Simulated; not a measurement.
# How well the gap of InSe/InSe/InSe (GaSe type multilayer) can be computed, part 2 of 2

Aim: a best estimate of the quasiparticle gap of InSe/InSe/InSe (GaSe type multilayer), with each correction and its cost laid out.

Density functionals, hybrids, G0W0, plane waves, PAW. Known limits of the many-body steps: not at the basis limit; coarse mesh for a sheet; no spin-orbit coupling.

So far. Step 3 (PBEsol bands): The gap is indirect, with the least direct gap 0.09 eV higher. Step 4 (PBEsol+SOC): The gap stands −0.02 eV against PBEsol.

### Step 5. HSE06

HSE06 mixes in a quarter of exact exchange at short range. Exchange couples all pairs of k points, which makes a full band path dear, so levels are read on the mesh and at chosen points.

This step: DFT, HSE06, plane waves, PAW.

Input file input.yaml:

```yaml
crystal:
  lattice:
    - [3.9546242821, 0.0, 0.0]
    - [-1.9773121411, 3.4248050907, 0.0]
    - [0.0, 0.0, 66.5]
  atoms:
    - { symbol: In, position: [0.3333333333, 0.6666666667, 0.3980441747] }
    - { symbol: In, position: [0.3333333333, 0.6666666667, 0.3566614305] }
    - { symbol: Se, position: [0.6666666667, 0.3333333333, 0.4174935535] }
    - { symbol: Se, position: [0.6666666667, 0.3333333333, 0.3371525813] }
    - { symbol: In, position: [0.6666666667, 0.3333333333, 0.5206742294] }
    - { symbol: In, position: [0.6666666667, 0.3333333333, 0.4793257706] }
    - { symbol: Se, position: [0.3333333333, 0.6666666667, 0.540106907] }
    - { symbol: Se, position: [0.3333333333, 0.6666666667, 0.459893093] }
    - { symbol: In, position: [0.3333333333, 0.6666666667, 0.6433385695] }
    - { symbol: In, position: [0.3333333333, 0.6666666667, 0.6019558253] }
    - { symbol: Se, position: [0.6666666667, 0.3333333333, 0.6628474187] }
    - { symbol: Se, position: [0.6666666667, 0.3333333333, 0.5825064465] }
  periodic: [true, true, false]
kpoints:
  mp_grid: { grid: [6, 6, 1] }
  band_path:
    path:
      - [0.0, 0.0, 0.0]
      - [0.5, 0.0, 0.0]
      - [0.3333333333, 0.3333333333, 0.0]
      - [0.1, 0.0, 0.0]
    npoints: 1
hamiltonian:
  xc: hse06
scf:
  occupations: { method: fixed }
  n_extra_bands: 8
output:
  eigenvalues: true
  write_density: true
  write_potential: true
  elf: true
  volumetric_format: npy
```

Command:

```sh
$ dft run input.yaml --threads 3 --pin off --max-ram 92160MiB --backend cuda --events-out ev --progress --plain --runs-dir out --devices 1 --max-vram 13GiB
```

Numbers of over 12 decimals in the logs are rounded to 6 here.

The log of the run:

```text
[...]
GPUs: using 1 of 1 available (devices: 1).
[...]
davidson cushion auto → on  (no smearing: the cushion is to keep the highest requested band from converging to the state above it; pin scf.eigensolver.cushion to override)
[...]
GPU FFT provider: cuFFT
GPU libraries: cuBLAS 13.8.2, cuFFT 12.4.0, cuSOLVER 12.3.4
Crystal: 12 atoms, lattice volume = 900.664 Å³
Basis set: ecut = 420 eV, 17827 PW (Γ)
[...]
k-point 0: bands = [... 83 lower, -6.8373, -6.8373, -6.6253, -5.9794, -4.1954, -3.6860, -3.1273, -2.5896, ... 4 higher]
  k-point 1: bands = [... 83 lower, -7.1228, -6.8110, -6.4110, -6.0395, -3.0370, -2.8641, -2.6234, -2.1991, ... 4 higher]
  k-point 2: bands = [... 83 lower, -7.6400, -7.0407, -6.9275, -6.8426, -3.5890, -3.3251, -3.1179, -2.9923, ... 4 higher]
  k-point 6: bands = [... 83 lower, -8.0830, -7.6038, -7.4826, -7.4105, -3.7414, -3.4700, -3.1833, -2.4408, ... 4 higher]
  the weakly bound empty levels are not read free of the cell's end (exact_exchange)
[key lines of the parts left out:]
Free energy (F): -66440.574285 eV
Fermi energy:    -5.979445 eV
```

Elapsed: 2.9 min, on 1 × NVIDIA H100 80GB HBM3 (shared by 6 runs) with 3 threads of AMD EPYC 7R13 (Zen 3), shared host; peak memory 3.5 GiB.

Numbers from this step:

```
gap                             : 1.739 eV
valence top at                  : k = (0.100, 0.000, 0.000)
conduction bottom at            : Γ
least direct gap                : 1.784 eV
ionisation potential (top face) : 5.934 eV
electron affinity (top face)    : 4.195 eV
```

The gap stands +0.83 eV against PBEsol.

### Step 6. G0W0, 6×6×1 mesh, 479 empty bands, screening to 38 eV

Now the one-shot GW correction: screening in the RPA, then the self-energy of the levels asked for.

This step: G0W0 on PBEsol, plane waves, PAW.

input.yaml: that of step 5 with these lines changed.

```diff
@@ -21,19 +21,11 @@
   mp_grid: { grid: [6, 6, 1] }
-  band_path:
-    path:
-      - [0.0, 0.0, 0.0]
-      - [0.5, 0.0, 0.0]
-      - [0.3333333333, 0.3333333333, 0.0]
-      - [0.1, 0.0, 0.0]
-    npoints: 1
 hamiltonian:
-  xc: hse06
+  xc: pbesol
 scf:
   occupations: { method: fixed }
-  n_extra_bands: 8
-output:
-  eigenvalues: true
-  write_density: true
-  write_potential: true
-  elf: true
-  volumetric_format: npy
+gw:
+  n_empty_bands: 479
+  ecut_chi: 38
+  qp_bands: [v4, c4]
+  qp_kpoints: band_edges
+  screening: { model: contour_deformation }
```

The log of the run:

```text
GPUs: using 1 of 1 available (devices: 1).
[...]
GPU FFT provider: cuFFT
GPU libraries: cuBLAS 13.8.2, cuFFT 12.4.0, cuSOLVER 12.3.4
Crystal: 12 atoms, lattice volume = 900.664 Å³
Basis set: ecut = 420 eV, 17827 PW (Γ)
Bands: 105, of which v1, the nominal top of the filled ones, is band 87 counted from 1 (86 counted from 0)
Symmetry: 12 space group operations
[...]
k-points: 7 of 36 (time reversal used)
[...]
0    91     -3.0181    -8.5710    -3.4307   -12.8447  0.7804    -2.1627    -2.1751  root
[...]
6    88     -3.8818    -6.8203    -3.0722   -10.2970  0.7832    -3.4742    -3.4773  root
     6    89     -3.6114    -7.0845    -3.0916   -10.6265  0.7757    -3.1554    -3.1611  root
     6    90     -3.3269    -7.4822    -3.1575   -11.1125  0.7722    -2.8468    -2.8541  root
     6    91     -2.8354    -9.7659    -3.3954   -14.0733  0.7689    -1.8968    -1.9234  root
[key lines of the parts left out:]
SCF converged after 10 iterations
Free energy (F): -65703.332120 eV
Fermi energy:    -5.553966 eV
```

Run time: 86 s. Hardware: 1 × NVIDIA H100 80GB HBM3 (shared by 6 runs) with 3 threads; peak memory 3 GiB; 2.1 min of CPU time.

Numbers from this step:

```
bands summed                                 : 566
plane waves in the screening matrix          : 397
G0W0 gap on the mesh                         : 1.588 eV
k of the valence top                         : 0, 0, 0
k of the conduction bottom                   : 0, 0, 0
starting gap on the mesh                     : 0.9948 eV
least direct G0W0 gap on the computed points : 1.588 eV
```

The gap on the mesh goes from 0.99 eV to 1.59 eV, a correction of +0.59 eV. Between the two edge states, bare exchange in place of the xc potential would open the gap by 4.33 eV, and correlation takes back 3.74 eV. The start differs from the 0.91 eV found before because this mesh misses an edge.

### Step 7. G0W0, 6×6×1 mesh, 1197 empty bands, screening to 70 eV

Another rung: the empty bands reach about as high as the screening cutoff, so the two stay in balance.

input.yaml: that of step 6 with these lines changed.

```diff
@@ -25,5 +25,6 @@
   occupations: { method: fixed }
+  convergence: { dr2_threshold: 1.0e-10 }
 gw:
-  n_empty_bands: 479
-  ecut_chi: 38
+  n_empty_bands: 1197
+  ecut_chi: 70.0
   qp_bands: [v4, c4]
```

The log of the run:

```text
GPUs: using 1 of 1 available (devices: 1).
[...]
GPU FFT provider: cuFFT
GPU libraries: cuBLAS 13.8.2, cuFFT 12.4.0, cuSOLVER 12.3.4
Crystal: 12 atoms, lattice volume = 900.664 Å³
Basis set: ecut = 420 eV, 17827 PW (Γ)
Bands: 105, of which v1, the nominal top of the filled ones, is band 87 counted from 1 (86 counted from 0)
Symmetry: 12 space group operations
[...]
k-points: 7 of 36 (time reversal used)
[...]
GPU buffer pool allocated for 328050 grid points (all kernels)
[...]
SCF iter   1: F=—  HF=-65703.376412 eV  |F-HF|=—  |Δ(HF+E_count)|=         —  Δρ=2.72e-3  dr2=2.26e-1  ethr=1.77e-3  ⟨swp⟩=6.6  Hψ=2683  notcnv=0  defer=108
[...]
SCF iter  15: F=-65703.332120 eV  HF=-65703.332120 eV  |F-HF|=1.85e-9  |Δ(HF+E_count)|=   1.05e-9  Δρ=1.66e-8  dr2=1.64e-11  ethr=1.00e-12  ⟨swp⟩=19.4  Hψ=4004  notcnv=0
SCF 1 converged in 15 iterations: F = -65703.332120 eV  dr2 = 1.64e-11
[...]
G₀W₀ screening: q 1/7
[... further progress lines ...]
SCF converged after 15 iterations
Free energy (F): -65703.332120 eV
[...]
Internal energy: -65703.332120 eV  (E = F + TS)
E sigma→0 (E₀):  -65703.332120 eV
Fermi energy:    -5.553932 eV
[...]
--- Band table (eV; the first three rows and the last of 7) ---
  k-point 0: bands = [... 83 lower, -6.2522, -6.2522, -6.1823, -5.5572, -4.5592, -3.9989, -3.4715, -3.0181, ... 14 higher]
  k-point 1: bands = [... 83 lower, -6.5156, -6.2770, -5.9013, -5.5539, -3.4120, -3.2384, -3.0104, -2.5547, ... 14 higher]
  k-point 2: bands = [... 83 lower, -6.9917, -6.5123, -6.3917, -6.3045, -3.8162, -3.5801, -3.4696, -3.2953, ... 14 higher]
  k-point 6: bands = [... 83 lower, -7.3873, -7.0318, -6.8957, -6.8272, -3.8818, -3.6114, -3.3268, -2.8354, ... 14 higher]
  ° read free of the cell's end (the report's vacuum.weakly_bound_levels)
[...]
bands read: the sum over 1284 bands ends inside a degenerate multiplet in 1 slot, whose members it reads at an even weight; the widest, k=0: bands 1284 to 1285 (counted from 1) at 1/2 each
[...]
`?` marks the rows in doubt; gw_qp.tsv's column doubts and the gw_qp event give each row's grounds
[...]
0    84     -6.2522   -18.1651     1.7587   -16.0232  0.7506    -6.6387    -6.6354  root
     0    85     -6.2522   -18.1651     1.7587   -16.0232  0.7506    -6.6387    -6.6354  root
     0    86     -6.1823   -15.3570     1.1510   -13.8156  0.7433    -6.5764    -6.5726  root ?
     0    87     -5.5572   -15.2913     0.8395   -14.2413  0.7585    -5.7684    -5.7676  root
     0    88     -4.5592   -10.7307    -2.8796   -14.0119  0.7801    -4.1554    -4.1576  root
     0    89     -3.9989   -10.6735    -2.9236   -14.1217  0.7691    -3.4819    -3.4744  root
     0    90     -3.4715   -10.4618    -3.2461   -14.2837  0.7659    -2.8986    -2.8958  root
     0    91     -3.0181    -8.5710    -3.6774   -12.8447  0.7783    -2.4213    -2.4217  root
     1    84     -6.5156   -17.9766     1.8255   -15.7449  0.7487    -6.9257    -6.9218  root
     1    85     -6.2770   -15.7170     1.4614   -13.8016  0.7463    -6.7390    -6.7309  root
     1    86     -5.9013   -16.1100     1.3395   -14.3565  0.7494    -6.3205    -6.3153  root
     1    87     -5.5539   -16.3703     1.1959   -14.8318  0.7568    -5.8986    -5.8964  root
     1    88     -3.4120   -11.0444    -3.2760   -14.9006  0.7688    -2.8253    -2.8319  root
     1    89     -3.2384   -10.7633    -3.3521   -14.7184  0.7631    -2.6244    -2.6354  root
     1    90     -3.0104   -10.7982    -3.4982   -14.9137  0.7626    -2.3790    -2.3930  root
     1    91     -2.5547    -7.6796    -3.7965   -11.9732  0.7774    -2.0492    -2.0576  root
     2    84     -6.9917   -17.6848     1.9664   -15.2739  0.7435    -7.4412    -7.4362  root
     2    85     -6.5123   -15.5934     1.4141   -13.7365  0.7479    -6.9604    -6.9550  root
     2    86     -6.3917   -15.7210     1.3955   -13.8693  0.7466    -6.8535    -6.8479  root
     2    87     -6.3045   -15.7884     1.3632   -13.9911  0.7516    -6.7432    -6.7386  root
     2    88     -3.8162    -7.3998    -3.3655   -11.1308  0.7838    -3.4483    -3.4508  root
     2    89     -3.5801    -8.4821    -3.4017   -12.3361  0.7760    -3.1230    -3.1279  root
     2    90     -3.4696    -9.1791    -3.4396   -13.1236  0.7729    -2.9580    -2.9646  root
     2    91     -3.2953    -9.4047    -3.4913   -13.4501  0.7670    -2.7311    -2.7413  root
     3    84     -7.2825   -17.4513     2.0511   -14.9265  0.7366    -7.7634    -7.7561  root
[...]
6    84     -7.3873   -16.9136     2.2562   -14.1478  0.7111    -7.9001    -7.8969  root
     6    85     -7.0318   -15.2094     1.4248   -13.2894  0.7488    -7.5352    -7.5270  root
     6    86     -6.8957   -15.7741     1.5372   -13.7704  0.7474    -7.3684    -7.3621  root
     6    87     -6.8272   -15.8400     1.5199   -13.8719  0.7519    -7.2803    -7.2754  root
     6    88     -3.8818    -6.8203    -3.2111   -10.2970  0.7825    -3.6150    -3.6163  root
     6    89     -3.6114    -7.0845    -3.2357   -10.6265  0.7748    -3.3028    -3.3051  root
     6    90     -3.3268    -7.4822    -3.3097   -11.1125  0.7711    -3.0034    -3.0063  root
     6    91     -2.8354    -9.7659    -3.7072   -14.0733  0.7664    -2.2250    -2.2351  root
```

The job ended after 3.9 min (1 × NVIDIA H100 80GB HBM3 (shared by 6 runs) with 3 threads; peak memory 6.4 GiB).

Numbers from this step:

```yaml
bands_summed: 1284
plane_waves_in_the_screening_matrix: 1237
q_points_in_the_mesh: 36
g0w0_gap_on_the_mesh: 1.610 eV
k_of_the_valence_top: 0, 0, 0
k_of_the_conduction_bottom: 0, 0, 0
starting_gap_on_the_mesh: 0.9948 eV
z_at_the_valence_top: 0.7585
z_at_the_conduction_bottom: 0.7801
least_direct_g0w0_gap_on_the_computed_points: 1.610 eV
```

Against the run with 6×6×1 mesh, 479 empty bands, screening to 38 eV, the gap moves by +0.02 eV.

Limits: finite bands, cutoff and mesh; coarse mesh for a sheet; no spin-orbit coupling. v1 is the top filled band, c1 the lowest empty one. The levels before and after the correction (eV, zero at the valence-band top of each column):

|  | conduction bottom | valence top |
| --- | --- | --- |
| Kohn-Sham | 0.99 | 0.00 |
| G0W0 | 1.61 | 0.00 |

```
             level  occupation  energy (eV)
Kohn-Sham  Γ v4-v3           2       -0.698
Kohn-Sham     Γ v2           2       -0.628
Kohn-Sham     Γ v1           2       -0.003
Kohn-Sham     Γ c1           0        0.995
Kohn-Sham     Γ c2           0        1.555
Kohn-Sham     Γ c3           0        2.082
Kohn-Sham     Γ c4           0        2.536
     G0W0  Γ v4-v3           2       -0.868
     G0W0     Γ v2           2       -0.805
     G0W0     Γ v1           2        0.000
     G0W0     Γ c1           0        1.610
     G0W0     Γ c2           0        2.293
     G0W0     Γ c3           0        2.872
     G0W0     Γ c4           0        3.346
```

How the two edges are built up, in eV (the quasiparticle level is the starting level plus Σx plus Σc less Vxc):

```
       run               edge  start      Σx     Σc     Vxc     Z     QP
 566 bands        valence top  -5.56  -15.29   1.13  -14.24  0.76  -5.48
 566 bands  conduction bottom  -4.56  -10.73  -2.61  -14.01  0.78  -3.89
1284 bands        valence top  -5.56  -15.29   0.84  -14.24  0.76  -5.77
1284 bands  conduction bottom  -4.56  -10.73  -2.88  -14.01  0.78  -4.16
```

### Step 8. The ladder

Times are wall times on 1 × NVIDIA H100 80GB HBM3 (shared by 6 runs) with 3 threads of AMD EPYC 7R13 (Zen 3), shared host, good to a factor of about two. G0W0 rows are gaps on the mesh, lowered by the amount that the mesh misses the start's edges, a rough step that assumes the same correction there.

```csv
level,gap (eV),least direct gap (eV),time
PBEsol,0.91,1.00,13 s
PBEsol+SOC,0.89,0.97,15 s
HSE06,1.74,1.78,2.9 min
G0W0@PBEsol (479 empty bands),1.50,-,86 s
G0W0@PBEsol (1197 empty bands),1.53,-,3.9 min
```

### Step 9. Adding up the best estimate

| term | eV | running total (eV) |
| --- | --- | --- |
| G0W0 on the mesh, top rung | 1.610 | 1.610 |
| to the limit, by a line in one over the bands through the two top rungs | +0.018 | 1.628 |
| band edges off the mesh | −0.085 | 1.543 |
| spin-orbit change, from PBEsol | −0.016 | 1.527 |

### Step 10. Outcome

```json
{"PBEsol gap": "0.91 eV, indirect", "HSE06": "1.74 eV", "G0W0, top rung on the mesh": "1.61 eV", "best estimate, G0W0@PBEsol with spin-orbit change": "1.53 eV", "GW settings of the top rung": "6×6×1 mesh, 1197 empty bands, screening to 70 eV", "known limits": "one-shot GW, static lattice; one k mesh, untested; coarse mesh for a sheet"}
```

**Reading.** The best estimate for G0W0@PBEsol is 1.53 eV, indirect by PBEsol+SOC, against 0.89 eV at the start (both with spin-orbit coupling). The limit rests on the two highest rungs, unchecked by another pair. The term for edges off the mesh assumes that the correction there equals that on the mesh, which is rough. Among the functionals HSE06 comes nearest: +0.20 eV from the estimate without its spin-orbit term (1.54 eV). All runs took 9.4 min, 57 % of it in G0W0. The mesh in the plane is coarse for a sheet; gap and any exciton binding can still move on denser ones.

[Paths, hosts, dates, memory and timing lines, banners, echoed tables and standing remarks are left out of the program output.]

[Logs are printed without paths, hosts, clocks, repeated set-up lines and the standing remarks that a program may print on its own settings, such as how far it seeks lower states.]

[Runs of the session that timed out or met a known fault of the program may be left out.]

[Cells called generated may have been cut or substituted from an entry of the Crystallography Open Database or the Materials Project.]

[Hosts, paths, dates, database ids (printed as entryN), source tags and the programs' standing remarks are cut or masked in the printed files.]
